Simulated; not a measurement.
# GaN/AlN: band offsets and transmission through a thin layer, part 2 of 5

Wanted: offsets, T(E) and decay with thickness for GaN/AlN. The lead is GaN zinc blende(111) and the layer set into it AlN zinc blende(111), on a common net of side 3.217 Å (+0.0 % and +3.4 % against typed lattice constants near PBE's). Layer spacings come from each crystal relaxed along the normal on that net, and the joins take bond lengths estimated from both crystals. The first steps treat the bulk crystals alone. PBEsol has lattice constants of its own, so the true strain differs. A measured valence offset exists (0.60 eV, GaN higher) and is compared at the end.

PBEsol DFT, plane waves, PAW files (the session's first sound run).

So far. Step 3 (The bulk crystal and its band edges, strain -0.0001 …): The searched edges give 1.52 eV, as on the mesh.

### 4. Relaxing along the normal, strain 0.034, crystal AlN zinc blende(111)

System of this step: AlN. It takes space group R3m (No. 160, trigonal). The conventional cell has a = 3.217 Å, b = 3.217 Å, c = 7.440 Å, α = 90.00°, β = 90.00°, γ = 120.00°. Nearest to Al lie 4 N at 1.86 to 1.96 Å. Nearest to N lie 4 Al at 1.86 to 1.96 Å. Farther neighbours and most contacts between anions are not listed.

The crystal is held to the common net and relaxed along the normal.

File input.yaml:

```yaml
crystal:
  lattice:
    - [3.217, 0.0, 0.0]
    - [-1.6085, 2.786003724, 0.0]
    - [0.0, 0.0, 7.4397340888]
  atoms:
    - { symbol: Al, position: [0.0, 0.0, 0.0] }
    - { symbol: "N", position: [0.0, 0.0, 0.25] }
    - { symbol: Al, position: [0.3333333333, 0.6666666667, 0.3333333333] }
    - { symbol: "N", position: [0.3333333333, 0.6666666667, 0.5833333333] }
    - { symbol: Al, position: [0.6666666667, 0.3333333333, 0.6666666667] }
    - { symbol: "N", position: [0.6666666667, 0.3333333333, 0.9166666667] }
kpoints:
  mp_grid: { grid: [8, 8, 4] }
scf:
  occupations: { method: fixed }
  max_iter: 120
hamiltonian:
  xc: pbesol
output: {}
relax:
  f_tol: 0.01
  max_steps: 40
  cell: { fix: [a, b, angles] }
```

Command:

```console
> dft run input.yaml --threads 4 --pin off --max-ram 16384MiB --backend cpu --events-out ev --progress --plain --runs-dir out
```

Numbers of over 12 decimals in the logs are rounded to 6 here.

Log:

```text
[...]
Crystal: 6 atoms, lattice volume = 66.679 Å³
Basis set: ecut = 420 eV, 1345 PW (Γ), exchange–correlation on 48×48×100 points (8 copies of the dense FFT grid, shifted against one another)
Bands: 18, of which v1, the nominal top of the filled ones, is band 12 counted from 1 (11 counted from 0)
Symmetry: 18 space group operations
[...]
k-points: 35 of 256 (time reversal used)
[...]
SCF iter   1: F=—  HF=-2717.456336 eV  |F-HF|=—  |Δ(HF+E_count)|=         —  Δρ=9.78e-3  dr2=6.93e-2  ethr=1.77e-3  ⟨swp⟩=4.8  Hψ=3008  notcnv=0  defer=130
[...]
SCF iter   6: F=-2717.436863 eV  HF=-2717.436863 eV  |F-HF|=1.18e-11  |Δ(HF+E_count)|=   1.84e-8  Δρ=9.60e-7  dr2=3.19e-10  ethr=2.43e-10  ⟨swp⟩=2.0  Hψ=2126  notcnv=0
SCF 1 converged in 6 iterations: F = -2717.436863 eV  dr2 = 3.19e-10
[...]
relax step   1: F+E_penalty+E_count = -2717.43686307 eV  Δ(F+E_penalty+E_count) = +0.000e0 eV  max|allowed force component| = 5.467e-1 eV/Å  Δτ_max = 0.0000 Å  P = -9.569 GPa  Ω = 66.679 Å³  fix = [a, b, alpha, beta, gamma]  reactions: a -17.054, b -17.054 GPa  (6 SCF iters, dr2 threshold 1.00e-7 eV, accepted)
Crystal: 6 atoms, lattice volume = 66.803 Å³
[...]
SCF iter   4: F=-2717.452286 eV  HF=-2717.452286 eV  |F-HF|=3.53e-8  |Δ(HF+E_count)|=   4.92e-6  Δρ=4.47e-5  dr2=5.00e-7  ethr=2.50e-9  ⟨swp⟩=3.0  Hψ=2313  notcnv=0
SCF 2 converged in 4 iterations: F = -2717.452286 eV  dr2 = 5.00e-7
relax step   2: F+E_penalty+E_count = -2717.45228636 eV  Δ(F+E_penalty+E_count) = -1.542e-2 eV  max|allowed force component| = 3.791e-1 eV/Å  Δτ_max = 0.0045 Å  P = -10.116 GPa  Ω = 66.803 Å³  energy of the carried Pulay correction = -3.739e-4 eV  fix = [a, b, alpha, beta, gamma]  reactions: a -16.938, b -16.938 GPa  (4 SCF iters, dr2 threshold 6.00e-7 eV, accepted)
Crystal: 6 atoms, lattice volume = 66.920 Å³
[...]
SCF iter   5: F=-2717.467225 eV  HF=-2717.467225 eV  |F-HF|=1.69e-8  |Δ(HF+E_count)|=   1.22e-7  Δρ=1.02e-5  dr2=3.34e-8  ethr=2.50e-9  ⟨swp⟩=4.0  Hψ=1894  notcnv=0
SCF 3 converged in 5 iterations: F = -2717.467225 eV  dr2 = 3.34e-8
[...]
relax step   3: F+E_penalty+E_count = -2717.46722488 eV  Δ(F+E_penalty+E_count) = -1.494e-2 eV  max|allowed force component| = 2.793e-2 eV/Å  Δτ_max = 0.0115 Å  P = -10.821 GPa  Ω = 66.920 Å³  energy of the carried Pulay correction = -7.278e-4 eV  fix = [a, b, alpha, beta, gamma]  reactions: a -16.528, b -16.528 GPa  (5 SCF iters, dr2 threshold 6.00e-7 eV, accepted)
[...]
relax step   4: F+E_penalty+E_count = -2717.46718178 eV  Δ(F+E_penalty+E_count) = +4.310e-5 eV  max|allowed force component| = 5.490e-4 eV/Å  Δτ_max = 0.0006 Å  P = -11.033 GPa  Ω = 66.995 Å³  energy of the carried Pulay correction = -9.555e-4 eV  fix = [a, b, alpha, beta, gamma]  reactions: a -16.544, b -16.544 GPa  (4 SCF iters, dr2 threshold 6.00e-7 eV, accepted)
[...]
SCF iter   5: F=-2717.468254 eV  HF=-2717.468254 eV  |F-HF|=2.27e-11  |Δ(HF+E_count)|=  3.82e-10  Δρ=2.60e-7  dr2=9.86e-12  ethr=1.00e-12  ⟨swp⟩=4.0  Hψ=2023  notcnv=0
SCF 5 converged in 5 iterations: F = -2717.468254 eV  dr2 = 9.86e-12
relax step   5: F+E_penalty+E_count = -2717.46825366 eV  Δ(F+E_penalty+E_count) = -1.072e-3 eV  max|allowed force component| = 6.548e-4 eV/Å  Δτ_max = 0.0000 Å  P = -11.005 GPa  Ω = 66.995 Å³  fix = [a, b, alpha, beta, gamma]  reactions: a -16.531, b -16.531 GPa  stress off target by 4.79e-2 GPa on what of the cell is left free  SCF on the basis re-selected at this cell (its energy is not comparable with the rows above)  (5 SCF iters)
basis re-selected at this cell: Δ(F+E_penalty+E_count) = -1.072e-3 eV, ΔP = +0.028 GPa vs the last step (what re-selecting the basis moved, of the pressure what is left beyond the Pulay correction that the steps carried, after the strain that the cell walked since its last selection, with what the two solves' SCF thresholds leave and, on support functions, any second-order correction that the steps lacked; it is no m [...]
SCF converged after 5 iterations
Free energy (F): -2717.468254 eV
[...]
Internal energy: -2717.468254 eV  (E = F + TS)
E sigma→0 (E₀):  -2717.468254 eV
Fermi energy:    6.425863 eV
[...]
--- Forces (eV/Å), atoms counted from 1 ---
  atom   1  Al    -0.00000000    -0.00000000     0.00065466
  atom   2  N      0.00000000     0.00000000    -0.00065492
  atom   3  Al    -0.00000000    -0.00000000     0.00065466
  atom   4  N      0.00000000     0.00000000    -0.00065492
  atom   5  Al    -0.00000000    -0.00000000     0.00065466
  atom   6  N     -0.00000000     0.00000000    -0.00065492
  max |Σ_I F_I| component: 8.02e-7 eV/Å
--- Stress (GPa, compression-positive) ---
      -16.531223       0.000000      -0.000000
        0.000000     -16.531223       0.000000
       -0.000000       0.000000       0.047867
  P = ⅓ Tr σ = -11.0049 GPa (-110.049 kbar)
--- Relaxed structure (4 steps of the walk, 4 accepted, 1 SCFs on fresh bases) ---
[...]
cell:  # Å, volume = 66.9949 Å³
    - [3.217000, 0, 0]
    - [-1.608500, 2.786004, 0]
    - [0, 0, 7.474966]
  atoms:
    - { symbol: Al, position: [-6.595814450782942e-19, 0, -0.00222476] }
    - { symbol: N, position: [6.595814450782942e-19, 0, 0.252225] }
    - { symbol: Al, position: [0.333333, 0.666667, 0.331109] }
    - { symbol: N, position: [0.333333, 0.666667, 0.585558] }
    - { symbol: Al, position: [0.666667, 0.333333, 0.664442] }
    - { symbol: N, position: [0.666667, 0.333333, 0.918891] }
```

It took 3.4 s on 4 threads of Arm Neoverse V2, shared host; peak memory 0.38 GiB.

Relaxation path:

| step | energy less that of the first step (eV) | largest force component (eV/Å) | pressure (GPa) | volume (Å³) |
| --- | --- | --- | --- | --- |
| 1 | 0.0000 | 0.5467 | -9.57 | 66.68 |
| 2 | -0.0154 | 0.3791 | -10.12 | 66.80 |
| 3 | -0.0304 | 0.0279 | -10.82 | 66.92 |
| 4 | -0.0303 | 0.0005 | -11.03 | 66.99 |
| 5* | -0.0314 | 0.0007 | -11.00 | 66.99 |

Relaxation steps marked * repeat the geometry before them on a plane-wave basis chosen anew for their cell, so energy and pressure can jump there.

Forces are held to the 18 operations that the run works with; a distortion that breaks them can't arise in this run.

| conventional cell, symmetrised | before | after | change |
| --- | --- | --- | --- |
| a (Å) | 3.217 | 3.217 | +0.0 % |
| b (Å) | 3.217 | 3.217 | +0.0 % |
| c (Å) | 7.440 | 7.475 | +0.5 % |
| volume (Å³/atom) | 11.11 | 11.17 | +0.5 % |

The atoms that moved most (Å, as changes of fractional coordinates times the final cell):

| atom | dx | dy | dz | length |
| --- | --- | --- | --- | --- |
| Al3 | 0.000 | 0.000 | -0.017 | 0.017 |
| N2 | 0.000 | 0.000 | 0.017 | 0.017 |
| N4 | 0.000 | 0.000 | 0.017 | 0.017 |
| Al5 | 0.000 | 0.000 | -0.017 | 0.017 |
| Al1 | 0.000 | 0.000 | -0.017 | 0.017 |
| N6 | 0.000 | 0.000 | 0.017 | 0.017 |

Final coordinates:

```xyz
6
Lattice="3.2170 0.0000 0.0000 -1.6085 2.7860 0.0000 0.0000 0.0000 7.4750" Properties=species:S:1:pos:R:3 pbc="T T T"
Al    0.0000    0.0000   -0.0166
N     0.0000    0.0000    1.8854
Al    0.0000    1.8573    2.4750
N     0.0000    1.8573    4.3770
Al    1.6085    0.9287    4.9667
N     1.6085    0.9287    6.8687
```

This step gave:

```
free energy  : -2717.4683 eV
Fermi energy : 6.426 eV
pressure     : -11.00 GPa
```

The relaxation ends with a largest force component of 6.5e-4 eV/Å.

### 5. The bulk crystal and its band edges, strain 0.034, crystal AlN zinc blende(111)

The band edges of the next crystal.

File input.yaml:

```yaml
crystal:
  lattice:
    - [3.217, 0.0, 0.0]
    - [-1.6085, 2.786003724, 0.0]
    - [0.0, 0.0, 7.4749664034]
  atoms:
    - { symbol: Al, position: [0.0, 0.0, -0.0022247565] }
    - { symbol: "N", position: [0.0, 0.0, 0.2522247565] }
    - { symbol: Al, position: [0.3333333333, 0.6666666667, 0.3311085769] }
    - { symbol: "N", position: [0.3333333333, 0.6666666667, 0.5855580898] }
    - { symbol: Al, position: [0.6666666667, 0.3333333333, 0.6644419102] }
    - { symbol: "N", position: [0.6666666667, 0.3333333333, 0.9188914231] }
kpoints:
  mp_grid: { grid: [12, 12, 4] }
  band_path: { path: [VBM, CBM], npoints: 24 }
scf:
  occupations: { method: fixed }
  max_iter: 120
hamiltonian:
  xc: pbesol
output:
  eigenvalues: true
checkpoint:
  write: AlN.run
  compress: false
  write_wavefunctions: false
```

Log:

```text
[...]
Crystal: 6 atoms, lattice volume = 66.995 Å³
Basis set: ecut = 420 eV, 1345 PW (Γ)
Bands: 18, of which v1, the nominal top of the filled ones, is band 12 counted from 1 (11 counted from 0)
Symmetry: 18 space group operations
[...]
k-points: 69 of 576 (time reversal used)
[...]
SCF iter   1: F=—  HF=-2717.488025 eV  |F-HF|=—  |Δ(HF+E_count)|=         —  Δρ=9.80e-3  dr2=7.03e-2  ethr=1.77e-3  ⟨swp⟩=4.7  Hψ=5924  notcnv=0  defer=256
[...]
SCF iter   6: F=-2717.468379 eV  HF=-2717.468379 eV  |F-HF|=6.23e-11  |Δ(HF+E_count)|=   1.86e-8  Δρ=7.71e-7  dr2=1.85e-10  ethr=2.62e-10  ⟨swp⟩=6.2  Hψ=5785  notcnv=0
SCF 1 converged in 6 iterations: F = -2717.468379 eV  dr2 = 1.85e-10
[...]
SCF converged after 6 iterations
Free energy (F): -2717.468379 eV
[...]
Internal energy: -2717.468379 eV  (E = F + TS)
E sigma→0 (E₀):  -2717.468379 eV
Fermi energy:    6.425763 eV
[...]
--- Band table (eV; the first three rows and the last of 69) ---
  k-point 0: bands = [... 8 lower, 5.6020, 6.0567, 6.0567, 6.4258, 9.6292, 12.1885, 12.1885, 16.1157, ... 2 higher]
  k-point 1: bands = [... 8 lower, 5.7415, 5.8231, 6.0109, 6.0109, 10.1237, 11.7444, 12.3920, 15.6393, ... 2 higher]
  k-point 2: bands = [... 8 lower, 5.8924, 5.8924, 5.8924, 5.8924, 11.0076, 11.0076, 12.4483, 15.4689, ... 2 higher]
  k-point 68: bands = [... 8 lower, 3.4275, 4.6828, 4.6828, 4.6828, 12.4348, 12.4348, 12.4348, 15.8786, ... 2 higher]
```

The job ended after 4.4 s (4 threads; peak memory 0.38 GiB).

Numbers from this step:

```yaml
free_energy: -2717.4684 eV
gap_on_the_k_mesh: 2.865 eV
gap_on_path: 2.865 eV, by band count; negative where bands overlap
edge_places_on_path: 0, 1.128 1/A along the path
```

Electronic bands along the path, in eV, zero at the Fermi level (highest filled level under fixed occupations); v1 is the highest filled band, c1 the lowest empty one:

| point | v4 | v3 | v2 | v1 | c1 | c2 | c3 | c4 |
| --- | --- | --- | --- | --- | --- | --- | --- | --- |
| VBM | -0.82 | -0.37 | -0.37 | 0.00 | 3.20 | 5.76 | 5.76 | 9.69 |
| halfway | -1.68 | -0.89 | -0.79 | -0.42 | 4.87 | 5.50 | 7.04 | 8.03 |
| CBM | -1.67 | -1.67 | -1.17 | -1.17 | 2.86 | 6.45 | 6.45 | 7.86 |

The searched edges give 2.86 eV, as on the mesh.

### 6. T(E) of the stack, stack GaN 14 / AlN 4, barrier thickness 5 Å

This step: PBEsol DFT, plane waves, PAW files; ballistic transmission by layer matching, the first crystal as both leads.

System of this step: GaN (14) / AlN (4). The cell holds 18 atoms: 9 N, 7 Ga and 2 Al. Its edges and angles: a = 3.217 Å, b = 3.217 Å, c = 23.071 Å, α = 90.0°, β = 90.0°, γ = 120.0°. Regions: 0: GaN, 14 atoms (7 N and 7 Ga); 1: AlN, 4 atoms (2 N and 2 Al). The structure's axis is c.

The layer is set into the first crystal, whose middle serves as both leads. T(E) is solved over a window about the lead's gap, at the wavevectors (0, 0).

File input.yaml:

```yaml
crystal:
  lattice:
    - [3.217, 0.0, 0.0]
    - [-1.6085, 2.786003724, 0.0]
    - [0.0, 0.0, 23.0708675967]
  atoms:
    - { symbol: "N", position: [0.0, 0.0, 0.0] }
    - { symbol: Ga, position: [0.3333333333, 0.6666666667, 0.0274653848] }
    - { symbol: "N", position: [0.3333333333, 0.6666666667, 0.1119999781] }
    - { symbol: Ga, position: [0.6666666667, 0.3333333333, 0.1394653629] }
    - { symbol: "N", position: [0.6666666667, 0.3333333333, 0.2239999562] }
    - { symbol: Ga, position: [0.0, 0.0, 0.251465341] }
    - { symbol: "N", position: [0.0, 0.0, 0.3359999343] }
    - { symbol: Ga, position: [0.3333333333, 0.6666666667, 0.3634653191] }
    - { symbol: "N", position: [0.3333333333, 0.6666666667, 0.4479999125] }
    - { symbol: Ga, position: [0.6666666667, 0.3333333333, 0.4754652972] }
    - { symbol: "N", position: [0.6666666667, 0.3333333333, 0.5599998906] }
    - { symbol: Ga, position: [0.0, 0.0, 0.5874652753] }
    - { symbol: "N", position: [0.0, 0.0, 0.6719998687] }
    - { symbol: Ga, position: [0.3333333333, 0.6666666667, 0.6994652535] }
    - { symbol: "N", position: [0.3333333333, 0.6666666667, 0.783170124] }
    - { symbol: Al, position: [0.6666666667, 0.3333333333, 0.8087284999] }
    - { symbol: "N", position: [0.6666666667, 0.3333333333, 0.8911702006] }
    - { symbol: Al, position: [0.0, 0.0, 0.9167285765] }
kpoints:
  mp_grid: { grid: [12, 12, 1] }
scf:
  occupations: { method: fixed }
  max_iter: 120
hamiltonian:
  xc: pbesol
output:
  eigenvalues: true
  transmission:
    leads: [[6, 8]]
    kpoints: [[0.0, 0.0]]
    e_range: [-1.5, 3.5]
    de: 0.06
  write_potential: true
  write_density: true
  volumetric_format: npy
```

Log:

```text
[...]
Crystal: 18 atoms, lattice volume = 206.774 Å³
Basis set: ecut = 420 eV, 4085 PW (Γ)
Bands: 89, of which v1, the nominal top of the filled ones, is band 71 counted from 1 (70 counted from 0)
Symmetry: 6 space group operations
[...]
k-points: 19 of 144 (time reversal used)
[...]
SCF iter   1: F=—  HF=-30671.513179 eV  |F-HF|=—  |Δ(HF+E_count)|=         —  Δρ=1.18e-2  dr2=3.01e-1  ethr=1.77e-3  ⟨swp⟩=4.6  Hψ=5369  notcnv=0  defer=288
[...]
SCF iter   8: F=-30671.427717 eV  HF=-30671.427717 eV  |F-HF|=1.39e-9  |Δ(HF+E_count)|=   4.04e-8  Δρ=2.53e-6  dr2=1.40e-8  ethr=7.04e-11  ⟨swp⟩=14.3  Hψ=7029  notcnv=0
SCF 1 converged in 8 iterations: F = -30671.427717 eV  dr2 = 1.40e-8
[...]
transmission: 4 of 30 steps passed
transmission: 8 of 30 steps passed
[...]
transmission: 30 of 30 steps passed
SCF converged after 8 iterations
Free energy (F): -30671.427717 eV
[...]
Internal energy: -30671.427717 eV  (E = F + TS)
E sigma→0 (E₀):  -30671.427717 eV
Fermi energy:    8.794142 eV
[...]
--- Band table (eV; the first three rows and the last of 19) ---
  k-point 0: bands = [... 67 lower, 8.6542, 8.7852, 8.7852, 8.7941, 10.5898, 11.4532, 11.6688, 12.5774, ... 14 higher]
  k-point 1: bands = [... 67 lower, 8.4469, 8.5910, 8.7244, 8.7418, 11.1835, 11.8208, 12.0352, 12.8974, ... 14 higher]
  k-point 2: bands = [... 67 lower, 8.2061, 8.3911, 8.5521, 8.5545, 12.1218, 12.4928, 12.7600, 13.4029, ... 14 higher]
  k-point 18: bands = [... 67 lower, 6.6975, 7.0840, 7.0887, 7.1063, 13.9751, 14.2099, 14.3929, 14.7436, ... 14 higher]
--- Transmission ---
  basis      : 85 plane waves across, 30 finite elements along
  points     : 1, as listed
  energies   : 84 from -1.500000 to 3.480000 eV about the Fermi level, 0.060000 eV apart; the leads are filled to 0.897807 eV, and channels, transmission and decay are at 0.900000 eV
  crystal 0  : N1Ga1, at the sites [6, 8], period 2.5839 Å, over 18.09 Å; its Hamiltonian steps by up to 20.7 meV
    offset         : up to 0.0000 Å between an atom of the period and one for which it stands
    channels       : 0.000000e0 a spin
    conductance    : none, the energies end too early or step too widely for 300 K: set another output.transmission.e_range or a lower de, or, where they end at an eighth of basis.ecutwfc, a higher one
    slowest decay  : 0.1167 /Å at (0.0000, 0.0000)
  junction   : crystal 0 to crystal 0, 9.04 to 29.53 Å
    transmission   : 0.000000e0 a spin
[...]
```

Elapsed: 11 s, on 4 threads; peak memory 0.79 GiB.

Numbers from this step:

| Property | Result |
| --- | --- |
| free energy | -30671.4277 eV |
| Fermi energy | 8.794 eV |
| gap on the k-mesh | 1.796 eV |
| potential step in the lower lead | 20.7 meV |
| slowest decay in the lead, at its filling level | 0.1167 Å⁻¹ |

One spin. Transmission, mean over the listed wavevectors against energy, zero at the highest filled level on the SCF mesh:

| energy (eV) | transmission, mean over the listed wavevectors |
| --- | --- |
| -1.50 | 0.733 |
| -1.38 | 0.717 |
| -1.26 | 0.703 |
| -1.08 | 0.683 |
| -0.96 | 0.679 |
| -0.84 | 0.690 |
| -0.72 | 0.681 |
| -0.54 | 0.644 |
| -0.42 | 0.616 |
| -0.30 | 0.583 |
| -0.18 | 0.537 |
| 0.00 | 0.398 |
| 0.12 | 0.0631 |
| 0.24 | 0 |
| 0.36 | 0 |
| 0.54 | 0 |
| 0.66 | 0 |
| 0.78 | 0 |
| 0.90 | 0 |
| 1.08 | 0 |
| 1.20 | 0 |
| 1.32 | 0 |
| 1.44 | 0 |
| 1.62 | 0 |
| 1.74 | 0.242 |
| 1.86 | 0.388 |
| 1.98 | 0.474 |
| 2.16 | 0.560 |
| 2.28 | 0.605 |
| 2.40 | 0.644 |
| 2.52 | 0.678 |
| 2.70 | 0.723 |
| 2.82 | 0.748 |
| 2.94 | 0.770 |
| 3.06 | 0.788 |
| 3.24 | 0.807 |
| 3.36 | 0.815 |
| 3.48 | 0.818 |

Lower lead, k parallel (0, 0); values up to 1.5 1/Å, a degenerate pair printed once or twice; energies at which all values exceed this have no row. The Im kz of the slowest decaying states by energy, zero at the highest filled level on the SCF mesh:

| energy (eV) | decay 1 (Å⁻¹) | decay 2 (Å⁻¹) | decay 3 (Å⁻¹) | decay 4 (Å⁻¹) |
| --- | --- | --- | --- | --- |
| -1.5000 | 0.574 | - | - | - |
| -1.2600 | 0.433 | - | - | - |
| -1.0200 | 0.179 | - | - | - |
| -0.7800 | - | - | - | - |
| -0.4800 | - | - | - | - |
| -0.2400 | 1.50 | - | - | - |
| 0.0000 | 1.47 | 1.50 | - | - |
| 0.2400 | 0.0588 | 0.312 | 1.45 | 1.48 |
| 0.4800 | 0.0965 | 0.434 | 1.42 | 1.47 |
| 0.7200 | 0.113 | 0.515 | 1.39 | 1.45 |
| 1.0200 | 0.116 | 0.586 | 1.36 | 1.43 |
| 1.2600 | 0.104 | 0.629 | 1.32 | 1.41 |
| 1.5000 | 0.0711 | 0.663 | 1.29 | 1.40 |
| 1.7400 | 0.691 | 1.25 | 1.38 | - |
| 1.9800 | 0.713 | 1.21 | 1.36 | - |
| 2.2200 | 0.732 | 1.17 | 1.35 | - |
| 2.5200 | 0.75 | 1.11 | 1.33 | - |
| 2.7600 | 0.761 | 1.06 | 1.31 | - |
| 3.0000 | 0.770 | 1.00 | 1.29 | - |
| 3.2400 | 0.777 | 0.940 | 1.27 | - |

Lower lead, k parallel (0, 0). Re kz of states that move upwards against energy, zero at the highest filled level on the SCF mesh:

| energy (eV) | channel 1 (Å⁻¹) | channel 2 (Å⁻¹) | channel 3 (Å⁻¹) |
| --- | --- | --- | --- |
| -1.380 | -0.301 | - | - |
| -1.200 | -0.276 | - | - |
| -1.020 | -0.250 | - | - |
| -0.780 | -0.839 | -0.839 | -0.213 |
| -0.600 | -0.677 | -0.677 | -0.185 |
| -0.420 | -0.536 | -0.536 | -0.155 |
| -0.180 | -0.340 | -0.340 | -0.110 |
| 0.000 | -0.119 | -0.119 | -0.0684 |
| 0.180 | - | - | - |
| 0.420 | - | - | - |
| 0.600 | - | - | - |
| 0.780 | - | - | - |
| 1.020 | - | - | - |
| 1.200 | - | - | - |
| 1.380 | - | - | - |
| 1.620 | - | - | - |
| 1.800 | 0.0819 | - | - |
| 1.980 | 0.128 | - | - |
| 2.220 | 0.182 | - | - |
| 2.400 | 0.220 | - | - |
| 2.580 | 0.258 | - | - |
| 2.820 | 0.310 | - | - |
| 3.000 | 0.350 | - | - |
| 3.180 | 0.392 | - | - |
| 3.420 | 0.452 | - | - |

At the listed wavevectors the lead's channels close after +0.12 eV and open again at +1.68 eV (grid energies). Its valence band reaches above the zero since the cell's top filled level lies under the lead's edge, as confinement in a finite cell can make it. At +1.88 eV, 0.2 eV over the upper of these grid energies, the mean transmission is 0.40, and at -0.08 eV it is 0.48. In the worse lead the potential repeats within 21 meV, which the program lets pass.

(Part 2 of 5 ends here.)

[Logs are printed without paths, hosts, clocks, repeated set-up lines and the standing remarks that a program may print on its own settings, such as how far it seeks lower states.]

[Hosts, paths, dates, database ids (printed as entryN), source tags and the programs' standing remarks are cut or masked in the printed files.]
